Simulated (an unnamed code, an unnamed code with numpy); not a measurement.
# AlGa7N8 (alloy, x = 0.875, one random ordering in a cell of 16 atoms, cell built by hand): band edges, effective masses and transport, part 3 of 4

Aim: where do the bands of AlGa7N8 (alloy, x = 0.875, one random ordering in a cell of 16 atoms, cell built by hand) have their extrema, how heavy are electrons and holes, and what Seebeck coefficient follows?

unnamed code; DFT r2SCAN, scalar-relativistic, plane waves, PAW; PAW set soft_1.

So far, gap on the ground-state mesh (eV): step 2 (a first look on a coarse mesh) 2.43; step 3 (relaxing cell and atoms, k-mesh 6×6×6, smearing width 0.02 eV) 2.45. The relaxed cell has a = 8.964 Å (conventional setting).

The structure was built from a prototype and need not be the compound's stable phase.

### 6. Curvature at the band edges

Central differences along 13 directions give the curvature at each extremum. Two step lengths are used, which the caption names.

The input, input.yaml:

```yaml
crystal:
  lattice:
    - [0.0, 4.4819248777, 4.4819248777]
    - [4.4819248777, 0.0, 4.4819248777]
    - [4.4819248777, 4.4819248777, 0.0]
  atoms:
    - { symbol: Ga, position: [0.0, 0.0, 0.0] }
    - { symbol: Ga, position: [0.00026403, 0.49973597, 0.00026403] }
    - { symbol: Ga, position: [0.49973597, 0.49973597, 0.00026403] }
    - { symbol: Ga, position: [0.49973597, 0.00026403, 0.00026403] }
    - { symbol: Ga, position: [0.00026403, 0.49973597, 0.49973597] }
    - { symbol: Ga, position: [0.00026403, 0.00026403, 0.49973597] }
    - { symbol: Ga, position: [0.49973597, 0.00026403, 0.49973597] }
    - { symbol: Al, position: [0.5, 0.5, 0.5] }
    - { symbol: "N", position: [0.8750328625, 0.3749014126, 0.8750328625] }
    - { symbol: "N", position: [0.8750328625, 0.8750328625, 0.8750328625] }
    - { symbol: "N", position: [0.3749014126, 0.8750328625, 0.8750328625] }
    - { symbol: "N", position: [0.3776266121, 0.3776266121, 0.8671201638] }
    - { symbol: "N", position: [0.8750328625, 0.8750328625, 0.3749014126] }
    - { symbol: "N", position: [0.8671201638, 0.3776266121, 0.3776266121] }
    - { symbol: "N", position: [0.3776266121, 0.3776266121, 0.3776266121] }
    - { symbol: "N", position: [0.3776266121, 0.8671201638, 0.3776266121] }
kpoints:
  mp_grid: { grid: [6, 6, 6] }
hamiltonian:
  xc: r2scan
  pseudopotentials: { kind: paw, paw: { folder: soft_1 } }
scf:
  occupations: { method: gaussian, width: 0.01 }
  n_extra_bands: 22
output:
  eigenvalues: true
  eigenstates:
    kpoints:
      - [0.0, 0.0, 0.0]
      - [0.0, 0.005706564, 0.005706564]
      - [0.005706564, 0.0, 0.005706564]
      - [0.005706564, 0.005706564, 0.0]
      - [0.00403515, 0.00403515, 0.0080703]
      - [-0.00403515, 0.00403515, 0.0]
      - [0.00403515, 0.0080703, 0.00403515]
      - [-0.00403515, 0.0, 0.00403515]
      [... 98 more points cut here ...]
basis:
  ecutwfc: 600.0
checkpoint:
  read: start.run
  write: ck
  compress: false
  write_wavefunctions: false
  write_every: 100000
```

Command:

```console
$ dft run input.yaml --threads 4 --pin off --max-ram 10240MiB --backend cpu --events-out ev --progress --plain --runs-dir out
```

Numbers of over 12 decimals in the logs are rounded to 6 here.

The log of the run:

```text
[...]
Crystal: 16 atoms, lattice volume = 180.063 Å³
Basis set: ecut = 600 eV, 5985 PW (Γ), exchange–correlation on 216×216×216 points (64 copies of the dense FFT grid, shifted against one another)
Bands: 89, of which v1, the nominal top of the filled ones, is band 67 counted from 1 (66 counted from 0)
Symmetry: 24 space group operations
[...]
k-points: 16 of 216 (time reversal used)
[...]
SCF iter   2: F=-30163.070469 eV  HF=-30163.070469 eV  |F-HF|=2.55e-11  |Δ(HF+E_count)|=   3.59e-6  Δρ=1.06e-7  dr2=1.71e-11  dr2_τ=4.08e-12  ethr=1.00e-12  ⟨swp⟩=5.3  Hψ=4418  notcnv=0
SCF 1 converged in 2 iterations: F = -30163.070469 eV  dr2 = 1.71e-11
[...]
SCF converged after 2 iterations
Free energy (F): -30163.070469 eV
[...]
Internal energy: -30163.070469 eV  (E = F + TS)
E sigma→0 (E₀):  -30163.070469 eV
Fermi energy:    10.371695 eV
[...]
--- Band table (eV; the first three rows and the last of 16) ---
  k-point 0: bands = [... 63 lower, 8.2668, 9.1451, 9.1451, 9.1451, 11.5982, 12.9526, 12.9526, 12.9526, ... 18 higher]
  k-point 1: bands = [... 63 lower, 8.2649, 8.3742, 9.0749, 9.0749, 12.2121, 13.3135, 13.3215, 13.3215, ... 18 higher]
  k-point 2: bands = [... 63 lower, 8.3931, 8.3931, 8.8928, 8.8928, 13.1995, 14.1592, 14.1592, 14.1630, ... 18 higher]
  k-point 15: bands = [... 63 lower, 7.8639, 7.9790, 8.2129, 8.2908, 14.7510, 14.7578, 15.5459, 15.6907, ... 18 higher]
```

Elapsed: 3.4 min, on 4 threads of Intel Xeon at 2.50GHz (Skylake/Cascade Lake), shared host; peak memory 2.2 GiB; 11 min of CPU time.

Numbers from this step:

| Property | Result |
| --- | --- |
| gap | 2.453 eV |
| least direct gap at the extrema | 2.453 eV |

Principal masses from central differences at 0.008 and 0.03 1/Å; none where several bands meet, where no mass tensor could be fitted or where the gap at the point is too small for a parabola. Band extrema:

```
      band  point  k1  k2  k3  valleys in the zone  degeneracy  E - E_VBM (eV)  direct gap there (eV)  m1 (m_e)  m2 (m_e)  m3 (m_e)  DOS mass of one valley (m_e)  conductivity mass (m_e)  non-parabolicity (1/eV)
conduction      Γ   0   0   0                    1           1           2.453                  2.453     0.191     0.191     0.191                         0.191                    0.191                        -
   valence      Γ   0   0   0                    1           3               0                  2.453         -         -         -                             -                        -                        -
```

Cartesian directions of the cell. Directional masses, by row:

```
      band  point  branch from the edge  offset from the edge (eV)  m along 100 (m_e)  m along 010 (m_e)  m along 001 (m_e)  m along 110 (m_e)  m along 101 (m_e)  m along 011 (m_e)  m along 111 (m_e)
conduction      Γ                     1                          0              0.191              0.191              0.191              0.191              0.191              0.191              0.191
   valence      Γ                     1                          0              0.932              0.932              0.932               6.53               6.53               6.53               2.17
   valence      Γ                     2                          0              0.932              0.932              0.932              0.929              0.929              0.929               2.17
   valence      Γ                     3                          0              0.199              0.199              0.199              0.168              0.168              0.168               0.16
```

Band alignment, in eV, zero at the valence-band maximum:

```
              energy (eV)
conduction Γ         2.45
   valence Γ         0.00
   valence Γ         0.00
   valence Γ         0.00
```

The refined gap is 2.453 eV, within a few meV of the value on the ground-state mesh. The valence top is threefold here, which spin–orbit coupling would split.

### 7. Transport from the interpolated bands

The bands are interpolated by star functions and summed on a fine mesh. With rigid bands and one relaxation time τ, the Seebeck coefficient is free of τ and the conductivities scale with it.

This step: DFT r2SCAN, scalar-relativistic, plane waves, PAW; PAW set soft_1 (unnamed code with numpy post-processing).

Numbers from this step:

- hole density-of-states mass at 300 K: 2.9 m_e, all valleys
- electron density-of-states mass at 300 K: 0.185 m_e, all valleys; rough where light
- gap used: 2.453 eV

(Part 3 of 4 ends here.)

[Launcher and loader lines and one remark on files are left out of these logs.]

[Logs are printed without paths, hosts, clocks, repeated set-up lines and the standing remarks that a program may print on its own settings, such as how far it seeks lower states.]

[Hosts, paths, dates, database ids (printed as entryN), source tags and the programs' standing remarks are cut or masked in the printed files.]
